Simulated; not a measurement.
# NaCl (001) on Al(100): work function and capacitance, part 2 of 5

Aim: how a film of NaCl (001) changes the work function of Al(100), and how thick it looks to a field.

Plane-wave DFT, PBE, built-in PAW.

So far, work function, upper face (eV): step 2 (the bare metal) 4.26.

## 3. Film on the metal, relaxed, 10 atoms, units 1

System of this step: 1 unit of NaCl (001) on Al(100). The cell holds 10 atoms: 8 Al, 1 Na and 1 Cl. Cell: a = 3.988 Å, b = 3.988 Å, c = 26.492 Å, α = 90.0°, β = 90.0°, γ = 90.0°. Regions: metal, 8 atoms (8 Al); film, 2 atoms (1 Na and 1 Cl). Vacuum lies along c.

The structure is relaxed first, because levels and dipoles at a surface follow the positions of the outer atoms.

File input.yaml:

```yaml
crystal:
  lattice:
    - [3.98808225, 0.0, 0.0]
    - [0.0, 3.98808225, 0.0]
    - [0.0, 0.0, 26.4918384518]
  atoms:
    - { symbol: Al, position: [0.0, 0.5, 0.3397272717] }
    - { symbol: Al, position: [0.5, 0.0, 0.3397272717] }
    - { symbol: Al, position: [0.0, 0.0, 0.4171138533] }
    - { symbol: Al, position: [0.5, 0.5, 0.4171138533] }
    - { symbol: Al, position: [0.0, 0.5, 0.4945004349] }
    - { symbol: Al, position: [0.5, 0.0, 0.4945004349] }
    - { symbol: Al, position: [0.0, 0.0, 0.5718870164] }
    - { symbol: Al, position: [0.5, 0.5, 0.5718870164] }
    - { symbol: Na, position: [0.5, 0.5, 0.6602727283] }
    - { symbol: Cl, position: [0.0, 0.0, 0.6602727283] }
kpoints:
  mp_grid: { grid: [8, 8, 1] }
hamiltonian:
  xc: pbe
scf:
  occupations: { method: fermi_dirac, width: 0.1 }
  convergence: { dr2_threshold: 1.0e-09 }
efield:
  axis: 3
  dipole_correction: true
  ramp_position: 0.97
  ramp_width: 0.06
relax:
  f_tol: 0.01
  max_steps: 90
  constraints: [{ sites: [0, 1, 2, 3] }]
output:
  write_potential: true
  write_density: true
  volumetric_format: npy
```

Launch:

```sh
> dft run input.yaml --threads 4 --pin off --max-ram 6144MiB --backend cpu --events-out ev --progress --plain --runs-dir out
```

Numbers of over 12 decimals in the logs are rounded to 6 here.

Output:

```text
[...]
Crystal: 10 atoms, lattice volume = 421.347 Å³
Basis set: ecut = 420 eV, 8265 PW (Γ), exchange–correlation on 54×54×360 points (8 copies of the dense FFT grid, shifted against one another)
Bands: 30, of which v1, the nominal top of the filled ones, is band 20 counted from 1 (19 counted from 0)
Symmetry: 8 space group operations
[...]
k-points: 15 of 64
[...]
SCF iter   1: F=—  HF=-6866.502656 eV  |F-HF|=—  |Δ(HF+E_count)|=         —  Δρ=4.36e-3  dr2=4.45e0  ethr=1.77e-3  p=0.105 e·Å  D=4.50e-2 V/Å  ΔV_dip=-1.19 eV  dr2_dipole=2.02e0  V_vac-E_F(+/−)=2.74/3.93 eV  ⟨swp⟩=10.3  Hψ=2793  notcnv=0
[...]
SCF iter   9: F=-6866.312322 eV  HF=-6866.312322 eV  |F-HF|=3.93e-10  |Δ(HF+E_count)|=   6.49e-9  Δρ=2.52e-7  dr2=3.10e-10  ethr=2.50e-12  p=0.221 e·Å  D=9.51e-2 V/Å  ΔV_dip=-2.52 eV  dr2_dipole=3.95e-13  V_vac-E_F(+/−)=1.79/4.31 eV  ⟨swp⟩=8.9  Hψ=2726  notcnv=0
SCF 1 converged in 9 iterations: F = -6866.312322 eV  dr2 = 3.10e-10
[...]
relax step   1: F+E_penalty+E_count = -6866.31232181 eV  Δ(F+E_penalty+E_count) = +0.000e0 eV  max|allowed force component| = 3.286e0 eV/Å  Δτ_max = 0.0000 Å  (9 SCF iters, accepted)
[...]
SCF iter   9: F=-6866.965971 eV  HF=-6866.965971 eV  |F-HF|=3.71e-10  |Δ(HF+E_count)|=   3.53e-9  Δρ=1.36e-7  dr2=1.69e-10  ethr=2.50e-12  p=0.173 e·Å  D=7.42e-2 V/Å  ΔV_dip=-1.96 eV  dr2_dipole=1.07e-11  V_vac-E_F(+/−)=2.37/4.34 eV  ⟨swp⟩=8.3  Hψ=2568  notcnv=0
SCF 2 converged in 9 iterations: F = -6866.965971 eV  dr2 = 1.69e-10
relax step   2: F+E_penalty+E_count = -6866.96597116 eV  Δ(F+E_penalty+E_count) = -6.536e-1 eV  max|allowed force component| = 1.212e0 eV/Å  Δτ_max = 0.1942 Å  (9 SCF iters, accepted)
SCF iter   1: F=—  HF=-6867.304932 eV  |F-HF|=—  |Δ(HF+E_count)|=         —  Δρ=2.75e-3  dr2=1.59e-1  ethr=3.06e-3  p=0.173 e·Å  D=7.42e-2 V/Å  ΔV_dip=-1.96 eV  dr2_dipole=3.47e-3  V_vac-E_F(+/−)=2.37/4.33 eV  ⟨swp⟩=3.5  Hψ=1292  notcnv=0  defer=3
[...]
SCF iter   9: F=-6867.280086 eV  HF=-6867.280086 eV  |F-HF|=1.86e-10  |Δ(HF+E_count)|=   4.40e-9  Δρ=2.28e-7  dr2=9.20e-10  ethr=2.50e-12  p=0.151 e·Å  D=6.49e-2 V/Å  ΔV_dip=-1.72 eV  dr2_dipole=6.83e-11  V_vac-E_F(+/−)=2.62/4.34 eV  ⟨swp⟩=6.9  Hψ=2825  notcnv=0
SCF 3 converged in 9 iterations: F = -6867.280086 eV  dr2 = 9.20e-10
relax step   3: F+E_penalty+E_count = -6867.28008625 eV  Δ(F+E_penalty+E_count) = -3.141e-1 eV  max|allowed force component| = 5.933e-1 eV/Å  Δτ_max = 0.1946 Å  (9 SCF iters, accepted)
[...]
relax step   4: F+E_penalty+E_count = -6867.41048250 eV  Δ(F+E_penalty+E_count) = -1.304e-1 eV  max|allowed force component| = 2.573e-1 eV/Å  Δτ_max = 0.1949 Å  (9 SCF iters, accepted)
[...]
relax step   5: F+E_penalty+E_count = -6867.48058557 eV  Δ(F+E_penalty+E_count) = -7.010e-2 eV  max|allowed force component| = 1.500e-1 eV/Å  Δτ_max = 0.2000 Å  (9 SCF iters, accepted)
[...]
relax step   6: F+E_penalty+E_count = -6867.51228550 eV  Δ(F+E_penalty+E_count) = -3.170e-2 eV  max|allowed force component| = 7.721e-2 eV/Å  Δτ_max = 0.2000 Å  (9 SCF iters, accepted)
[...]
relax step   7: F+E_penalty+E_count = -6867.52554438 eV  Δ(F+E_penalty+E_count) = -1.326e-2 eV  max|allowed force component| = 5.626e-2 eV/Å  Δτ_max = 0.2000 Å  (9 SCF iters, accepted)
[...]
relax step   8: F+E_penalty+E_count = -6867.52750859 eV  Δ(F+E_penalty+E_count) = -1.964e-3 eV  max|allowed force component| = 2.259e-2 eV/Å  Δτ_max = 0.0638 Å  (8 SCF iters, accepted)
SCF iter   1: F=—  HF=-6867.528466 eV  |F-HF|=—  |Δ(HF+E_count)|=         —  Δρ=5.10e-4  dr2=3.59e-3  ethr=8.79e-5  p=0.032 e·Å  D=1.36e-2 V/Å  ΔV_dip=-0.36 eV  dr2_dipole=6.22e-5  V_vac-E_F(+/−)=3.93/4.29 eV  ⟨swp⟩=4.5  Hψ=1340  notcnv=0  defer=6
[...]
SCF iter   8: F=-6867.528056 eV  HF=-6867.528056 eV  |F-HF|=2.85e-10  |Δ(HF+E_count)|=   5.37e-9  Δρ=1.92e-7  dr2=3.52e-10  ethr=2.50e-12  p=0.033 e·Å  D=1.42e-2 V/Å  ΔV_dip=-0.38 eV  dr2_dipole=2.46e-11  V_vac-E_F(+/−)=3.91/4.29 eV  ⟨swp⟩=8.4  Hψ=2609  notcnv=0
SCF 9 converged in 8 iterations: F = -6867.528056 eV  dr2 = 3.52e-10
relax step   9: F+E_penalty+E_count = -6867.52805615 eV  Δ(F+E_penalty+E_count) = -5.476e-4 eV  max|allowed force component| = 3.987e-3 eV/Å  Δτ_max = 0.0654 Å  (8 SCF iters, accepted)
NSCF: frozen V_eff on 15 k-points
[...]
SCF converged after 8 iterations
Free energy (F): -6867.528056 eV
[...]
Internal energy: -6867.416917 eV  (E = F + TS)
E sigma→0 (E₀):  -6867.472487 eV
Entropy (-TS):   -0.111139 eV (-11.114 meV/atom)
Fermi energy:    0.535334 eV
Dipole field:    D = 0.014181 V/Å  (p = 0.033021 e·Å, saw-weighted, corrected)
Work function:   Φ+ = 3.9132 eV   Φ− = 4.2889 eV
[...]
--- Forces (eV/Å), atoms counted from 1 ---
  atom   1  Al    -0.00000000     0.00000000    -0.05075332
  atom   2  Al     0.00000000     0.00000000    -0.05075332
  atom   3  Al    -0.00000000     0.00000000     0.08275680
  atom   4  Al    -0.00000000     0.00000000     0.02134741
  atom   5  Al     0.00000000     0.00000000    -0.00398681
  atom   6  Al     0.00000000     0.00000000    -0.00398681
  atom   7  Al    -0.00000000     0.00000000     0.00232373
  atom   8  Al     0.00000000     0.00000000     0.00060865
  atom   9  Na     0.00000000     0.00000000    -0.00030440
  atom  10  Cl     0.00000000     0.00000000     0.00274795
  max |Σ_I F_I| component: 1.42e-7 eV/Å
--- Band table (eV; the first three rows and the last of 15) ---
  k-point 0: bands = [... 16 lower, -0.5071, -0.3497, -0.3224, 1.0438, 1.0739, 1.4098, 1.4098, 1.7648, ... 6 higher]
  k-point 1: bands = [... 16 lower, -0.3747, -0.1700, 0.0317, 1.0978, 1.5062, 1.5418, 1.9182, 2.5412, ... 6 higher]
  k-point 2: bands = [... 16 lower, -0.9365, 0.0222, 0.2187, 1.0537, 1.5770, 1.9376, 2.3326, 3.0296, ... 6 higher]
  k-point 14: bands = [... 16 lower, -2.2343, -2.2095, -2.2095, -2.0096, 0.3775, 0.4940, 0.4940, 0.6451, ... 6 higher]
--- Relaxed structure (9 steps of the walk, 9 accepted, 0 SCFs on fresh bases) ---
  F+E_penalty+E_count = -6867.52805615 eV   max|allowed force component| = 3.987e-3 eV/Å
  atoms:
    - { symbol: Al, position: [0.0, 0.5, 0.3397272717] }
    - { symbol: Al, position: [0.5, 0.0, 0.3397272717] }
    - { symbol: Al, position: [0.0, 0.0, 0.4171138533] }
    - { symbol: Al, position: [0.5, 0.5, 0.4171138533] }
    - { symbol: Al, position: [0, 0.5, 0.494330] }
    - { symbol: Al, position: [0.5, 0.0, 0.494330] }
    - { symbol: Al, position: [0, 0.0, 0.575776] }
    - { symbol: Al, position: [0.5, 0.5, 0.570028] }
    - { symbol: Na, position: [0.5, 0.5, 0.700871] }
    - { symbol: Cl, position: [0, 0.0, 0.703952] }
```

Run time: 42 s. Hardware: 4 threads of Arm Neoverse V1, shared host; peak memory 0.73 GiB; 2.7 min of CPU time.

Relaxation path:

```csv
step,energy less that of the first step (eV),largest force component (eV/Å)
1,0.0000,3.2856
2,-0.6536,1.2115
3,-0.9678,0.5933
4,-1.0982,0.2573
5,-1.1683,0.1500
6,-1.2000,0.0772
7,-1.2132,0.0563
8,-1.2152,0.0226
9,-1.2157,0.0040
```

The run keeps the 8 symmetry operations that it works with, so distortions that break them were not tested.

The atoms that moved most (Å):

```csv
atom,dx,dy,dz,length
Cl10,0.000,0.000,1.157,1.157
Na9,0.000,0.000,1.076,1.076
Al7,0.000,0.000,0.103,0.103
Al8,0.000,0.000,-0.049,0.049
```

The relaxed structure:

```cif
data_structure
_symmetry_space_group_name_H-M 'P 1'
_symmetry_Int_Tables_number 1
_cell_length_a 3.9881
_cell_length_b 3.9881
_cell_length_c 26.4918
_cell_angle_alpha 90.000
_cell_angle_beta 90.000
_cell_angle_gamma 90.000
_cell_volume 421.35
loop_
_atom_site_label
_atom_site_type_symbol
_atom_site_fract_x
_atom_site_fract_y
_atom_site_fract_z
_atom_site_occupancy
Al1 Al 0.00000 0.50000 0.33973 1
Al2 Al 0.50000 0.00000 0.33973 1
Al3 Al 0.00000 0.00000 0.41711 1
Al4 Al 0.50000 0.50000 0.41711 1
Al5 Al 0.00000 0.50000 0.49433 1
Al6 Al 0.50000 0.00000 0.49433 1
Al7 Al 0.00000 0.00000 0.57578 1
Al8 Al 0.50000 0.50000 0.57003 1
Na9 Na 0.50000 0.50000 0.70087 1
Cl10 Cl 0.00000 0.00000 0.70395 1
```

This step gave:

```yaml
energy_at_zero_smearing: -6867.4725 eV
work_function_upper_face: 3.913 eV
work_function_lower_face: 4.289 eV
dipole_along_the_normal: 0.03302 e·Å
step_between_the_vacuum_levels: -0.3757 eV
```

Running mean over 2.05 and then 2.82 Å of the planar mean; the ramp of the sawtooth is left out. Electron's electrostatic potential energy less the Fermi level against z:

z (Å), electron's electrostatic potential energy less the Fermi level (eV) and a bar from the least value:
```
        4       4.29 ##############################
        5       4.26 ##############################
        6       3.97 #############################
        7       2.40 ########################
        8      -0.47 ##############
        9      -3.19 #####
       10      -4.48 #
       11      -4.64 
       12      -4.65 
       13      -4.60 
       14      -4.47 #
       15      -3.51 ####
       16      -1.43 ###########
       17      -0.60 ##############
       18      -1.27 ###########
       19      -1.25 ###########
       20       0.95 ###################
       21       3.25 ###########################
       22       3.87 #############################
       23       3.91 #############################
```

The relaxation took 9 steps and lowered the energy by 1.2 eV; the largest force on the free atoms ends at 0.0040 eV/Å.

The work function is now 3.91 eV, -0.35 eV from the bare metal.

## 4. Single point, 10 atoms, units 1, field 0.1 V/Å

A sawtooth potential applies the field, turning back in the middle of the vacuum. With the dipole correction the typed value is the field outside the slab. The induced dipole is small, so the SCF threshold is tight.

File input.yaml:

```yaml
crystal:
  lattice:
    - [3.98808225, 0.0, 0.0]
    - [0.0, 3.98808225, 0.0]
    - [0.0, 0.0, 26.4918384518]
  atoms:
    - { symbol: Al, position: [0.0, 0.5, 0.3397272717] }
    - { symbol: Al, position: [0.5, 0.0, 0.3397272717] }
    - { symbol: Al, position: [0.0, 0.0, 0.4171138533] }
    - { symbol: Al, position: [0.5, 0.5, 0.4171138533] }
    - { symbol: Al, position: [0.0, 0.5, 0.494330178] }
    - { symbol: Al, position: [0.5, 0.0, 0.494330178] }
    - { symbol: Al, position: [0.0, 0.0, 0.575775821] }
    - { symbol: Al, position: [0.5, 0.5, 0.5700277767] }
    - { symbol: Na, position: [0.5, 0.5, 0.7008712607] }
    - { symbol: Cl, position: [0.0, 0.0, 0.7039521984] }
kpoints:
  mp_grid: { grid: [8, 8, 1] }
hamiltonian:
  xc: pbe
scf:
  occupations: { method: fermi_dirac, width: 0.1 }
  convergence: { dr2_threshold: 1.0e-10 }
efield:
  axis: 3
  dipole_correction: true
  ramp_position: 0.97
  ramp_width: 0.06
  amplitude: 0.1
output:
  write_potential: true
  write_density: true
  volumetric_format: npy
```

Output:

```text
[...]
Crystal: 10 atoms, lattice volume = 421.347 Å³
Basis set: ecut = 420 eV, 8265 PW (Γ)
Bands: 30, of which v1, the nominal top of the filled ones, is band 20 counted from 1 (19 counted from 0)
Symmetry: 8 space group operations
[...]
k-points: 15 of 64
[...]
SCF iter   1: F=—  HF=-6868.996779 eV  |F-HF|=—  |Δ(HF+E_count)|=         —  Δρ=1.85e-2  dr2=8.29e0  ethr=3.10e-3  p=0.111 e·Å  D=4.76e-2 V/Å  ΔV_dip=-1.26 eV  dr2_dipole=4.11e-2  V_vac-E_F(+/−)=7.08/5.92 eV  ⟨swp⟩=9.9  Hψ=2850  notcnv=0  defer=1
[...]
SCF iter  12: F=-6867.536487 eV  HF=-6867.536487 eV  |F-HF|=2.73e-12  |Δ(HF+E_count)|=  8.37e-11  Δρ=3.53e-8  dr2=7.57e-12  ethr=1.00e-12  p=0.134 e·Å  D=5.77e-2 V/Å  ΔV_dip=-1.53 eV  dr2_dipole=5.45e-13  V_vac-E_F(+/−)=4.53/3.64 eV  ⟨swp⟩=10.1  Hψ=1600  notcnv=0
SCF 1 converged in 12 iterations: F = -6867.536487 eV  dr2 = 7.57e-12
[...]
SCF converged after 12 iterations
Free energy (F): -6867.536487 eV
[...]
Internal energy: -6867.425310 eV  (E = F + TS)
E sigma→0 (E₀):  -6867.480899 eV
Entropy (-TS):   -0.111177 eV (-11.118 meV/atom)
Fermi energy:    0.520441 eV
Dipole field:    D = 0.057726 V/Å  (p = 0.134415 e·Å, saw-weighted, corrected)
Work function:   not extracted (applied field tilts the vacuum); planar V_es + V_field profile in the machine report
[...]
--- Band table (eV; the first three rows and the last of 15) ---
  k-point 0: bands = [... 16 lower, -0.5219, -0.3647, -0.3371, 1.0289, 1.0591, 1.3950, 1.3950, 1.7538, ... 6 higher]
  k-point 1: bands = [... 16 lower, -0.3895, -0.1849, 0.0170, 1.0831, 1.4913, 1.5269, 1.9044, 2.5268, ... 6 higher]
  k-point 2: bands = [... 16 lower, -0.9461, 0.0074, 0.2038, 1.0392, 1.5621, 1.9228, 2.3145, 3.0148, ... 6 higher]
  k-point 14: bands = [... 16 lower, -2.2487, -2.2242, -2.2242, -1.9949, 0.3649, 0.4768, 0.4768, 0.6339, ... 6 higher]
```

Run time: 8.8 s. Hardware: 4 threads; peak memory 0.72 GiB; 34 s of CPU time.

Numbers from this step:

```
energy at zero smearing : -6867.4809 eV
dipole along the normal : 0.1344 e·Å
```

The dipole is 0.134 e·Å.

## 5. Atoms held, 10 atoms, units 1, field -0.1 V/Å

Edit input.yaml of step 4 so:

```diff
@@ -28,3 +28,3 @@
   ramp_width: 0.06
-  amplitude: 0.1
+  amplitude: -0.1
 output:
```

Output:

```text
[...]
Crystal: 10 atoms, lattice volume = 421.347 Å³
Basis set: ecut = 420 eV, 8265 PW (Γ)
Bands: 30, of which v1, the nominal top of the filled ones, is band 20 counted from 1 (19 counted from 0)
Symmetry: 8 space group operations
[...]
k-points: 15 of 64
[...]
SCF iter   1: F=—  HF=-6869.010785 eV  |F-HF|=—  |Δ(HF+E_count)|=         —  Δρ=1.84e-2  dr2=8.44e0  ethr=3.10e-3  p=-0.111 e·Å  D=-4.76e-2 V/Å  ΔV_dip=1.26 eV  dr2_dipole=2.57e-2  V_vac-E_F(+/−)=6.00/7.18 eV  ⟨swp⟩=9.9  Hψ=2864  notcnv=0  defer=1
[...]
SCF iter  12: F=-6867.529882 eV  HF=-6867.529882 eV  |F-HF|=7.28e-12  |Δ(HF+E_count)|=  4.09e-11  Δρ=3.34e-8  dr2=6.65e-12  ethr=1.00e-12  p=-0.068 e·Å  D=-2.93e-2 V/Å  ΔV_dip=0.78 eV  dr2_dipole=3.99e-13  V_vac-E_F(+/−)=3.23/4.89 eV  ⟨swp⟩=11.3  Hψ=1725  notcnv=0
SCF 1 converged in 12 iterations: F = -6867.529882 eV  dr2 = 6.65e-12
[...]
SCF converged after 12 iterations
Free energy (F): -6867.529882 eV
[...]
Internal energy: -6867.418777 eV  (E = F + TS)
E sigma→0 (E₀):  -6867.474329 eV
Entropy (-TS):   -0.111105 eV (-11.110 meV/atom)
Fermi energy:    0.549508 eV
Dipole field:    D = -0.029329 V/Å  (p = -0.068293 e·Å, saw-weighted, corrected)
Work function:   not extracted (applied field tilts the vacuum); planar V_es + V_field profile in the machine report
[...]
--- Band table (eV; the first three rows and the last of 15) ---
  k-point 0: bands = [... 16 lower, -0.4930, -0.3355, -0.3084, 1.0579, 1.0879, 1.4240, 1.4240, 1.7710, ... 6 higher]
  k-point 1: bands = [... 16 lower, -0.3606, -0.1559, 0.0457, 1.1118, 1.5204, 1.5559, 1.9280, 2.5545, ... 6 higher]
  k-point 2: bands = [... 16 lower, -0.9273, 0.0363, 0.2328, 1.0675, 1.5912, 1.9518, 2.3477, 3.0438, ... 6 higher]
  k-point 14: bands = [... 16 lower, -2.2207, -2.1954, -2.1954, -2.0213, 0.3894, 0.5105, 0.5105, 0.6558, ... 6 higher]
```

The job ended after 9 s (4 threads; peak memory 0.73 GiB; 35 s of CPU time).

Numbers from this step:

| Item | Value |
| --- | --- |
| energy at zero smearing | -6867.4743 eV |
| dipole along the normal | -0.06829 e·Å |

The dipole is -0.0683 e·Å.

## 6. Response with the atoms held, 10 atoms, units 1

This step: plane-wave DFT, PBE, built-in PAW; a film on a metal in a field, atoms held.

The two fields give this film's response with the atoms held: the electronic part.

Numbers from this step:

```yaml
equivalent_conductor_thickness_p_eps_0ae: 11.53 Å
distance_between_the_outer_atoms: 9.649 Å
vacuum_equivalent_thickness: -0.2133 Å
film_thickness: 3.396 Å
```

Local field over the applied field, running mean. From the potentials at -0.1 and 0.1 V/Å; running mean over 2.05 and then 2.82 Å. The local field over applied field by z:

```csv
z (Å),local field over applied field
4.5,0.988
5.0,0.971
5.5,0.933
6.0,0.863
6.5,0.755
7.0,0.614
7.5,0.457
8.0,0.303
8.5,0.173
9.0,0.0812
9.5,0.0279
10.0,0.00442
10.5,-2.1e-4
11.0,0.00121
11.5,0.00128
12.0,5.4e-4
12.5,0.00111
13.0,0.00134
13.5,-1.4e-4
14.0,0.00162
14.5,0.0154
15.0,0.0469
15.5,0.0970
16.0,0.157
16.5,0.215
17.0,0.258
17.5,0.286
18.0,0.311
18.5,0.349
19.0,0.413
19.5,0.510
20.0,0.630
20.5,0.751
21.0,0.853
21.5,0.926
22.0,0.968
```

Electrons, planar mean, per unit field. Induced electron density against z:

```csv
z (Å),induced electron density (e/Å³ per V/Å)
4.5,2.5e-5
5.0,7.0e-5
5.5,1.9e-4
6.0,4.6e-4
6.5,0.00107
7.0,0.00222
7.5,0.00350
8.0,0.00332
8.5,8.2e-4
9.0,-7.8e-4
9.5,-9.9e-5
10.0,3.9e-4
10.5,-7.2e-5
11.0,-1.9e-4
11.5,1.5e-4
12.0,4.3e-5
12.5,-1.7e-4
13.0,1.1e-4
13.5,1.4e-4
14.0,-2.9e-4
14.5,-2.6e-5
15.0,6.3e-4
15.5,-3.0e-4
16.0,-0.00238
16.5,-0.00228
17.0,-4.9e-4
17.5,0.00142
18.0,0.00151
18.5,2.4e-4
19.0,-0.00125
19.5,-0.00328
20.0,-0.00257
20.5,-0.00126
21.0,-5.2e-4
21.5,-1.9e-4
22.0,-6.9e-5
```

By hand: between -0.1 and 0.1 V/Å the dipole changes by 0.2027 e·Å, a slope of 1.014 e·Å²/V. A perfect conductor of thickness t has p = ε₀AEt, so t = 180.95 × 1.014 / 15.905 = 11.53 Å (e/ε₀ = 180.95 V·Å, A in Å²).

From the metal's top layer to the film's top atom it is 3.4 Å, gap included. Seen from far outside, the potential is that of a bare conductor whose surface lies 0.21 Å over the top atom: the vacuum-equivalent thickness, -0.21 Å.

(Part 2 of 5 ends here.)

[Logs are printed without paths, hosts, clocks, repeated set-up lines and the standing remarks that a program may print on its own settings, such as how far it seeks lower states.]

[Hosts, paths, dates, database ids (printed as entryN), source tags and the programs' standing remarks are cut or masked in the printed files.]

[Maps of the electrostatic potential energy from the program leave out the sawtooth potential of an applied field or a dipole correction, so their vacuum need not be flat; planar profiles and work functions include it.]
